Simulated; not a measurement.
## Magnetic state of free-standing square Cr monolayer, spacing 3.072 A from several starts

Does free-standing square Cr monolayer, spacing 3.072 A prefer parallel or opposed moments?

Program: an electronic-structure code. Level of theory: r²SCAN; plane-wave spin-polarised DFT, collinear, PAW, self-consistent single point; PAW set soft_1. Results are calculated unless marked as measured.

### Step 1. The starting structure

The cell holds 1 atom: 1 Cr. Cell: a = 3.072 Å, b = 3.072 Å, c = 14.000 Å, α = 90.0°, β = 90.0°, γ = 90.0°. model lattice. Vacuum lies along c.

### Step 2. Run 1 (ferro +)

A self-consistent run from these starting moments shows which magnetic state they lead to.

All moments start parallel, the simplest order.

Input file input.yaml:

```yaml
crystal:
  lattice:
    - [3.072, 0.0, 0.0]
    - [0.0, 3.072, 0.0]
    - [0.0, 0.0, 14.0]
  atoms:
    - { symbol: Cr, position: [0.0, 0.0, 0.5], spin: 2.5 }
magnetization:
  spin_polarized: true
kpoints:
  mp_grid: { grid: [14, 14, 1] }
hamiltonian:
  xc: r2scan
  pseudopotentials: { kind: paw, paw: { folder: soft_1 } }
scf:
  occupations: { method: fermi_dirac, width: 0.1 }
  lower_state_search: "off"
checkpoint:
  write: ground.run
  compress: false
  write_wavefunctions: false
  write_every: 100000
```

Command:

```sh
dft run input.yaml --threads 4 --pin off --max-ram 8192MiB --backend cpu --events-out ev --progress --plain --runs-dir out
```

Numbers of over 12 decimals in the logs are rounded to 6 here.

Log:

```text
Engine: dft, aarch64-unknown-linux-gnu
Pseudopotentials: kind: paw
Pseudopotential: Cr, paw, valence charge 14, recommended cutoff 500 eV (meta_gga), soft_1/Cr.paw
Functional definition: r2SCAN
  parameter k0 = 0.174
  parameter k1 = 0.065
  parameter a1 = 4.9479
  exchange = r2scan_x(k0 = k0, k1 = k1, a1 = a1)
  correlation = r2scan_c
Crystal: 1 atoms, lattice volume = 132.121 Å³
Basis set: ecut = 500 eV, 3387 PW (Γ), exchange–correlation on 96×96×432 points (64 copies of the dense FFT grid, shifted against one another)
Bands: 13, of which v1, the nominal top of the filled ones, is band 7 counted from 1 (6 counted from 0)
Symmetry: 16 space group operations
Space group: P4/mmm (ITA 123), of the structure as read, at distance tolerance 5.1e-5 Å
Magnetic group: BNS 123.339 (UNI 999), of the structure as read, at distance tolerance 5.1e-5 Å
k-points: 36 of 196
Non-local potential: Cr, projectors of the file, l = 0: 3, l = 1: 2, l = 2: 3, l = 3: 1
PAW form: soft (Blöchl's): semilocal exchange-correlation on the pseudo side does not see the compensation charge
PAW frozen core: Cr, regenerated for the run's functional (the file was generated under x = pbe(κ = 0.804, μ = 0.219515), c = pbe(β = 0.066725))
PAW one-centre angular grid: Cr, 590 points (default); XC on 160 Gauss nodes
Initial density: superposition of atomic densities (neutral atoms: chi_scale 0, normalization atom)
Starting moments: Σ|m| = 2.5 μB on 1 of 1 site
Initial wavefunctions: pseudopotential atomic-orbital guess
Functional: x = r2scan, c = r2scan; τ floored in thin density (d = 2e-4 eV/Å³)
SCF iter   1: F=-3378.712656 eV  HF=-3378.815715 eV  |F-HF|=1.03e-1  |Δ(HF+E_count)|=         —  Δρ=3.94e-2 (↑1.65e-2 ↓3.94e-2)  dr2=1.54e0  dr2_τ=5.87e-2  dr2_m=8.08e-1  M=4.184 μB ∫|m|=4.184 μB  β_m=1.00  ethr=3.10e-3  ⟨swp⟩=5.0  Hψ=5178  notcnv=0
preconditioner: auto → LDOS  [metal: Δε(μ)=0.009 eV  Ē_g=4.271 eV  σ=0.100 eV  W_gap=0.02  n_scr=8 (ndim 8)  ℏωp=7.9 eV  f_vac=0.661  D(μ)=3.18/eV (n_scr^D=12)]
spin=Collinear: LDOS preconditioning applied to the charge; magnetization (m = ρ↑ − ρ↓) channel mixes plain (no charge-response kernel on spin).
SCF iter   2: F=-3380.127089 eV  HF=-3379.169755 eV  |F-HF|=9.57e-1  |Δ(HF+E_count)|=   3.54e-1  Δρ=1.76e-2 (↑1.20e-2 ↓1.76e-2)  dr2=1.36e-1  dr2_τ=1.04e-2  dr2_m=2.48e-1  M=4.777 μB ∫|m|=4.777 μB  β_m=1.00  ethr=3.10e-3  ⟨swp⟩=2.2  Hψ=2581  notcnv=0  defer=3  κ⁻¹=1.0e0(r=1)
SCF iter   3: F=-3380.255972 eV  HF=-3379.410628 eV  |F-HF|=8.45e-1  |Δ(HF+E_count)|=   2.41e-1  Δρ=4.35e-3 (↑4.11e-3 ↓4.35e-3)  dr2=3.12e-2  dr2_τ=6.50e-4  dr2_m=1.57e-2  M=4.947 μB ∫|m|=4.947 μB  β_m=1.00  ethr=9.71e-4  ⟨swp⟩=2.9  Hψ=1790  notcnv=0  defer=3  κ⁻¹=6.2e-3(r=2)
SCF iter   4: F=-3380.282984 eV  HF=-3379.798430 eV  |F-HF|=4.85e-1  |Δ(HF+E_count)|=   3.88e-1  Δρ=1.76e-3 (↑1.76e-3 ↓1.37e-3)  dr2=7.14e-3  dr2_τ=5.26e-5  dr2_m=1.76e-3  M=5.010 μB ∫|m|=5.010 μB  β_m=1.20  ethr=2.23e-4  ⟨swp⟩=2.7  Hψ=2027  notcnv=0  defer=3
Mixer restart at iter 4: flushing history
spin-set hold released at iteration 4 (site moments contracting): the magnetisation degrees of freedom join the quasi-Newton model from the next iteration; the mixer history was flushed
SCF iter   5: F=-3380.296359 eV  HF=-3380.027796 eV  |F-HF|=2.69e-1  |Δ(HF+E_count)|=   2.29e-1  Δρ=1.72e-3 (↑1.72e-3 ↓8.08e-4)  dr2=4.54e-3  dr2_τ=5.91e-5  dr2_m=1.02e-3  M=5.072 μB ∫|m|=5.072 μB  β_m=1.20  ethr=5.10e-5  ⟨swp⟩=2.0  Hψ=2304  notcnv=0  defer=3  κ⁻¹=1.0e0(r=1)
SCF iter   6: F=-3380.300368 eV  HF=-3380.140815 eV  |F-HF|=1.60e-1  |Δ(HF+E_count)|=   1.13e-1  Δρ=1.21e-3 (↑1.21e-3 ↓6.96e-4)  dr2=4.04e-3  dr2_τ=4.81e-5  dr2_m=1.63e-4  M=5.095 μB ∫|m|=5.096 μB  β_m=1.20  ethr=3.24e-5  ⟨swp⟩=2.0  Hψ=2122  notcnv=0  defer=3  κ⁻¹=8.5e-2(r=2)
SCF iter   7: F=-3380.304409 eV  HF=-3380.249472 eV  |F-HF|=5.49e-2  |Δ(HF+E_count)|=   1.09e-1  Δρ=8.52e-4 (↑8.52e-4 ↓3.73e-4)  dr2=1.48e-3  dr2_τ=1.57e-5  dr2_m=2.00e-4  M=5.104 μB ∫|m|=5.104 μB  β_m=1.20  ethr=2.88e-5  ⟨swp⟩=2.0  Hψ=2035  notcnv=0  defer=3  κ⁻¹=5.2e-2(r=3)
SCF iter   8: F=-3380.306951 eV  HF=-3380.306404 eV  |F-HF|=5.47e-4  |Δ(HF+E_count)|=   5.69e-2  Δρ=1.51e-4 (↑1.51e-4 ↓1.38e-4)  dr2=1.05e-4  dr2_τ=1.45e-6  dr2_m=1.59e-6  M=5.126 μB ∫|m|=5.127 μB  β_m=1.20  ethr=1.06e-5  ⟨swp⟩=2.3  Hψ=2192  notcnv=0  defer=3  κ⁻¹=2.8e-3(r=4)
SCF iter   9: F=-3380.307002 eV  HF=-3380.306490 eV  |F-HF|=5.12e-4  |Δ(HF+E_count)|=   8.51e-5  Δρ=9.56e-5 (↑6.47e-5 ↓9.56e-5)  dr2=2.08e-5  dr2_τ=1.22e-6  dr2_m=8.77e-7  M=5.129 μB ∫|m|=5.129 μB  β_m=1.20  ethr=7.52e-7  ⟨swp⟩=2.6  Hψ=1901  notcnv=0  defer=3  κ⁻¹=1.5e-3(r=5)
SCF iter  10: F=-3380.307031 eV  HF=-3380.307008 eV  |F-HF|=2.38e-5  |Δ(HF+E_count)|=   5.18e-4  Δρ=3.73e-5 (↑3.73e-5 ↓2.27e-5)  dr2=2.65e-6  dr2_τ=1.02e-7  dr2_m=2.88e-7  M=5.130 μB ∫|m|=5.130 μB  β_m=1.20  ethr=1.49e-7  ⟨swp⟩=2.1  Hψ=1811  notcnv=0  defer=4  κ⁻¹=5.3e-4(r=6)
SCF iter  11: F=-3380.307033 eV  HF=-3380.307024 eV  |F-HF|=8.91e-6  |Δ(HF+E_count)|=   1.62e-5  Δρ=2.43e-5 (↑2.43e-5 ↓1.80e-5)  dr2=1.08e-6  dr2_τ=4.31e-8  dr2_m=1.82e-7  M=5.130 μB ∫|m|=5.131 μB  β_m=1.20  ethr=1.89e-8  ⟨swp⟩=2.4  Hψ=1222  notcnv=0  defer=4  κ⁻¹=2.9e-5(r=7)
SCF iter  12: F=-3380.307033 eV  HF=-3380.307032 eV  |F-HF|=1.74e-6  |Δ(HF+E_count)|=   7.90e-6  Δρ=6.35e-6 (↑6.35e-6 ↓5.60e-6)  dr2=7.70e-8  dr2_τ=2.55e-9  dr2_m=1.86e-8  M=5.131 μB ∫|m|=5.131 μB  β_m=1.20  ethr=7.14e-10  ⟨swp⟩=1.5  Hψ=2607  notcnv=0  κ⁻¹=7.3e-6(r=8)
iter 13 met the thresholds in force, and the SCF goes on: an eigenvalue changes by 16.40 meV, over its tolerance of 10.00 meV (output.eigenvalues, Limitations)
SCF iter  13: F=-3380.307034 eV  HF=-3380.307033 eV  |F-HF|=3.24e-7  |Δ(HF+E_count)|=   1.57e-6  Δρ=2.48e-6 (↑2.48e-6 ↓2.36e-6)  dr2=1.28e-8  dr2_τ=3.44e-10  dr2_m=1.64e-9  M=5.130 μB ∫|m|=5.131 μB  β_m=1.20  ethr=5.50e-10  ⟨swp⟩=2.5  Hψ=1768  notcnv=0  κ⁻¹=5.6e-6(r=8)
iter 14 met the thresholds in force, and the SCF goes on: an eigenvalue changes by 13.05 meV, over its tolerance of 10.00 meV (output.eigenvalues, Limitations)
SCF iter  14: F=-3380.307034 eV  HF=-3380.307034 eV  |F-HF|=1.49e-7  |Δ(HF+E_count)|=   2.15e-7  Δρ=1.65e-6 (↑1.65e-6 ↓1.64e-6)  dr2=4.72e-9  dr2_τ=2.94e-10  dr2_m=1.67e-10  M=5.130 μB ∫|m|=5.131 μB  β_m=1.00  ethr=9.15e-11  ⟨swp⟩=1.0  Hψ=2662  notcnv=0
Mixer restart at iter 14: flushing history
SCF iter  15: F=-3380.307034 eV  HF=-3380.307034 eV  |F-HF|=3.22e-9  |Δ(HF+E_count)|=   1.67e-7  Δρ=7.80e-7 (↑7.80e-7 ↓5.39e-7)  dr2=8.40e-10  dr2_τ=1.43e-11  dr2_m=2.12e-10  M=5.130 μB ∫|m|=5.131 μB  ethr=3.37e-11  ⟨swp⟩=1.0  Hψ=2677  notcnv=0
SCF 1 converged in 15 iterations: F = -3380.307034 eV  dr2 = 8.40e-10
  greatest PAW one-centre occupation: 1.000 electrons in one spin orbital (limit 2), on the Cr atom at site 0 (counted from 0), in its partial waves of l = 1
this state was not tested for a lower state beside it, because the mixer in use, unlike msr1, does not test its closes by its own steps (another_mixer; see scf.mixing.algorithm and scf.lower_state_search)
SCF converged after 15 iterations
an eigenvalue changed by more than its tolerance at an iteration that met the thresholds in force, so the SCF went on 2 times, its first undamped step at iteration 14: the last check found none over its tolerance
Magnetization: 5.1303 μB (9.5651 up, 4.4349 down)
Absolute magnetization: 5.1306 μB (∫|ρ↑−ρ↓|, with the PAW one-centre terms)
Spin contamination: 0.0062 ħ² per cell (⟨S²⟩ above its minimum at these occupations)
Per-site moments (μB) at R_I (Å): [(4.472143, 1.2672)]
Free energy (F): -3380.307034 eV
Harris-Foulkes:  -3380.307034 eV  (|F-HF|=3.22e-9)
Internal energy: -3380.280509 eV  (E = F + TS)
E sigma→0 (E₀):  -3380.293771 eV
Entropy (-TS):   -0.026525 eV (-26.525 meV/atom)
Fermi energy:    -1.737133 eV
--- Per-component energies (eV) ---
  E_band       = -432.396840
  E_kinetic    = 299.700112
  E_local      = -5237.153761  (includes V_loc(G=0)·N_el)
  E_nonlocal   = 55.506047
  E_hartree    = 2447.304223
  E_xc         = -106.184318
  E_vxc        = -157.227846  (∫ρ·V_xc dr)
  E_paw        = -1239.800966  (= ΣΔE_a)
  E_vpaw       = -299.704941  (= ΣTr[D̂ρ^β])
  E_aug_tail   = 0.000333  (compensation charges beyond the density's cutoff)
  E_vtau       = 11.876577  (kinetic-family band-sum trace: ∫τ·v_τ [+ j·A + Jᵃ·Aᵃ] dr)
  E_ewald      = 400.620148
  E_core_change = -0.272327  (= ΣΔE_core)
  E_smearing   = -0.026525  (= −TS)
  E_closure    = 0.000000  (closes the sum)
  Σ components = -3380.307034   (vs F -3380.307034, Δ=0.00e0)
```

Elapsed: 9.6 s, on 4 threads of Arm Neoverse V1, shared host; peak memory 0.65 GiB.

Site moment by atom:

```csv
atom,site moment (μB)
Cr1,4.47
```

The run ends ferromagnetic, with moments up to 4.47 μB.

### Step 3. Start 2: antiferro q=(1/2,1/2,0) +−

Wavevectors q are in fractions of the reciprocal vectors of the first cell as typed.

Now an order with opposed moments, at the same cutoff and smearing.

This order needs a doubled cell of 2 atoms.

input.yaml, the sections that differ from step 2:

```yaml
crystal:
  lattice:
    - [6.144, 0.0, 0.0]
    - [3.072, 3.072, 0.0]
    - [0.0, 0.0, 14.0]
  atoms:
    - { symbol: Cr, position: [0.0, 0.0, 0.5], spin: 2.5 }
    - { symbol: Cr, position: [0.5, 0.0, 0.5], spin: -2.5 }
kpoints:
  mp_grid: { grid: [7, 14, 1] }
# magnetization, hamiltonian, scf, checkpoint: as in step 2
```

Log:

```text
[...]
Crystal: 2 atoms, lattice volume = 264.241 Å³
Basis set: ecut = 500 eV, 6699 PW (Γ), exchange–correlation on 180×128×432 points (64 copies of the dense FFT grid, shifted against one another)
Bands: 21, of which v1, the nominal top of the filled ones, is band 14 counted from 1 (13 counted from 0)
[... 1 set-up line as in the run before ...]
[...]
k-points: 20 of 98
[...]
Starting moments: Σ|m| = 5 μB on 2 of 2 sites
Starting magnetic order: antiferromagnet; a translation exchanges its spin sublattices: spin-degenerate at every k-point
[...]
the translation (0.5, 0, 0) carries every atom to within crystal.symmetry.tolerance of an atom of its element with the starting moment reversed, but both spin channels are solved: the dense FFT box has an odd point count along it
SCF iter   1: F=-6758.577671 eV  HF=-6758.204200 eV  |F-HF|=3.73e-1  |Δ(HF+E_count)|=         —  Δρ=2.98e-2 (↑2.98e-2 ↓2.98e-2)  dr2=2.26e0  dr2_τ=1.16e-1  dr2_m=1.71e0  M=0.000 μB ∫|m|=7.825 μB  β_m=1.00  ethr=3.10e-3  ⟨swp⟩=5.5  Hψ=3983  notcnv=0
[...]
SCF iter  16: F=-6760.902227 eV  HF=-6760.902227 eV  |F-HF|=3.83e-8  |Δ(HF+E_count)|=   2.11e-7  Δρ=5.85e-7 (↑5.55e-7 ↓5.85e-7)  dr2=1.51e-9  dr2_τ=2.21e-11  dr2_m=4.08e-10  M=-0.000 μB ∫|m|=9.405 μB  ethr=1.64e-11  ⟨swp⟩=3.0  Hψ=1919  notcnv=0
SCF 1 converged in 16 iterations: F = -6760.902227 eV  dr2 = 1.51e-9
[...]
SCF converged after 16 iterations
Magnetization: -0.0000 μB (14.0000 up, 14.0000 down)
Absolute magnetization: 9.4046 μB (∫|ρ↑−ρ↓|, with the PAW one-centre terms)
[...]
Per-site moments (μB) at R_I (Å): [(4.328421, 1.2672), (-4.328422, 1.2672)]
Free energy (F): -6760.902227 eV
[...]
Internal energy: -6760.855445 eV  (E = F + TS)
E sigma→0 (E₀):  -6760.878836 eV
Entropy (-TS):   -0.046782 eV (-23.391 meV/atom)
Fermi energy:    -1.985650 eV
[...]
```

Elapsed: 20 s, on 4 threads; peak memory 1.3 GiB.

Site moment by atom:

```csv
atom,site moment (μB)
Cr1,4.33
Cr2,-4.33
```

The run ends antiferromagnetic, with moments up to 4.33 μB, 144 meV an atom below the first run in free energy.

### Step 4. Run 3 (antiferro q=(0,1/2,0) +−)

The density is converged from the given moments; the state reached depends on that start.

This order needs a doubled cell of 2 atoms.

This run holds the same structure in another cell (a 6.144 → 3.072 Å, b 4.344 → 6.144 Å, γ 45.0 → 90.0°).

input.yaml, the sections that differ from step 3:

```yaml
crystal:
  lattice:
    - [3.072, 0.0, 0.0]
    - [0.0, 6.144, 0.0]
    - [0.0, 0.0, 14.0]
  atoms:
    - { symbol: Cr, position: [0.0, 0.0, 0.5], spin: 2.5 }
    - { symbol: Cr, position: [0.0, 0.5, 0.5], spin: -2.5 }
kpoints:
  mp_grid: { grid: [14, 7, 1] }
# magnetization, hamiltonian, scf, checkpoint: as in step 3
```

Log:

```text
[...]
Crystal: 2 atoms, lattice volume = 264.241 Å³
Basis set: ecut = 500 eV, 6751 PW (Γ), exchange–correlation on 96×180×432 points (64 copies of the dense FFT grid, shifted against one another)
Bands: 21, of which v1, the nominal top of the filled ones, is band 14 counted from 1 (13 counted from 0)
Symmetry: 8 space group operations
[...]
k-points: 32 of 98
[...]
SCF converged after 14 iterations
Magnetization: -0.0000 μB (14.0000 up, 14.0000 down)
Absolute magnetization: 10.0479 μB (∫|ρ↑−ρ↓|, with the PAW one-centre terms)
[...]
Per-site moments (μB) at R_I (Å): [(4.441292, 1.2672), (-4.441293, 1.2672)]
Free energy (F): -6760.972507 eV
[...]
Internal energy: -6760.928165 eV  (E = F + TS)
E sigma→0 (E₀):  -6760.950336 eV
Entropy (-TS):   -0.044342 eV (-22.171 meV/atom)
Fermi energy:    -1.730518 eV
[...]
```

The job ended after 19 s (4 threads; peak memory 1.2 GiB; 75 s of CPU time).

Site moment by atom:

```csv
atom,site moment (μB)
Cr1,4.44
Cr2,-4.44
```

The run ends antiferromagnetic, with moments up to 4.44 μB, 179 meV an atom below the first run in free energy.

### Step 5. Ranking

Lowest of the starts tried; no proof of the ground state. Ranking, by row:

```csv
typed order,final state,order kept,energy over the lowest (meV an atom),energy (meV a magnetic atom),largest moment (μB),net moment (μB a cell),atoms
"antiferro q=(0,1/2,0) +-",antiferromagnetic,yes,0,0,4.441,0,2
"antiferro q=(1/2,1/2,0) +-",antiferromagnetic,yes,35.14,35.14,4.328,0,2
ferro +,ferromagnetic,yes,179.2,179.2,4.472,5.13,1
```

### Step 6. Check by the couplings

Couplings from a run on the lowest state (constrained moments), the nearest shells, then any above a tenth of the largest J:

```csv
pair,distance (Å),mean J (meV),range within the shell (meV)
Cr–Cr,3.07,-14.4,22
Cr–Cr,4.34,-13.7,0
```

With E = −Σ J e·e over ordered pairs, summed pair by pair out to 6.14 Å, the orders cost (meV a magnetic atom):

```csv
typed order,self-consistent,from the couplings
"antiferro q=(0,1/2,0) +-",0.0,0.0
"antiferro q=(1/2,1/2,0) +-",35.1,95.0
ferro +,179.2,210.1
```

### Step 7. Outcome

```json
{
 "lowest state found": "antiferromagnetic (typed antiferro q=(0,1/2,0) +−)",
 "largest site moment in that state": "4.44 μB",
 "net moment a cell in that state": "0 μB",
 "next state": "antiferromagnetic, 35.1 meV a magnetic atom higher"
}
```

In words: Of the runs that finished, the antiferromagnetic state from the start «antiferro q=(0,1/2,0) +−» lies lowest, with moments up to 4.44 μB, 35 meV a magnetic atom below the next, another antiferromagnetic state. The moments on Cr change by no more than 4 % between the orders, so they keep their size. The couplings rank the orders as the self-consistent runs do; the largest miss is 59.8 meV, on an order at 35.1 meV.

What this leaves open: Only free energies at a smearing of 0.1 eV are compared; with states at the Fermi level the differences shift at zero width. Only 3 distinct end states were reached, which is no proof of the ground state: further patterns and wavevectors are not in the ranking. The program's own search for lower states was off in the run that this rests on.

[Logs and program files are shortened in this print: banners, set-up blocks, solver, clock and traceback lines can be left out without a mark of their own.]

[Logs are printed without paths, hosts, clocks, repeated set-up lines and the standing remarks that a program may print on its own settings, such as how far it seeks lower states.]

[Hosts, paths, dates, database ids (printed as entryN), source tags and the programs' standing remarks are cut or masked in the printed files.]

[Where a cell is said to come from a database of computed structures, the database is the Materials Project.]
